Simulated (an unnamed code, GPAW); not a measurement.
# Polarising 2H-NbOSe under honeycomb BP, AB with a field along the normal

The dipole of the cell at several fields, atoms fixed. What does the strongest field give, and what length does the slope stand for?

How it was computed: GPAW 26.7.0, plane waves (500 eV), PAW setups, PBE, 12×12 mesh, a dipole layer in the vacuum; geometry relaxed without an applied field with the unnamed code. The cell's area is 8.88 Å², and e/ε0 = 180.95 V Å.

Results, with one row withheld:

| field (V/Å) | dipole (e Å) |
| --- | --- |
| −0.2 | −0.0723 |
| −0.1 | −0.0337 |
| −0.05 | −0.0142 |
| 0.05 | 0.0249 |
| 0.1 | 0.0445 |
| 0.2 | 0.0839 |
| 0.3 | ? |

To predict: What is the dipole at 0.3 V/Å?

A: A line through the 6 points has the slope α = 0.391 e Å per V/Å and the intercept p₀ = 0.0055 e Å (r.m.s. residual 2.0e−04). At 0.3 V/Å it gives p = 0.0055 + 0.391 × 0.3 = 0.1227 e Å; the run gives 0.1233 e Å, so the response stays linear to 0.6 % of the induced part. Dividing by ε0 and the area: α/(ε0 A) = 0.391 × 180.95 / 8.88 = 7.96 Å, against 5.79 Å between the outer nuclei.

Caveats: This is the electronic response alone; ions that move would add to it in polar layers. No run was spin-polarised, so magnetic states weren't tested.

Wall times in the study that this comes from, which may hold more runs than are used here (NbBPSeO, 5 atoms), on shared hosts:

| program | run | level | k-mesh | cutoff | hardware | runs | wall time |
| --- | --- | --- | --- | --- | --- | --- | --- |
| unnamed code | cell relaxation | PBE+D3(BJ) | 12×12×1 | 420 eV | 4 threads of Arm Neoverse V1 | 1 | 40 s |
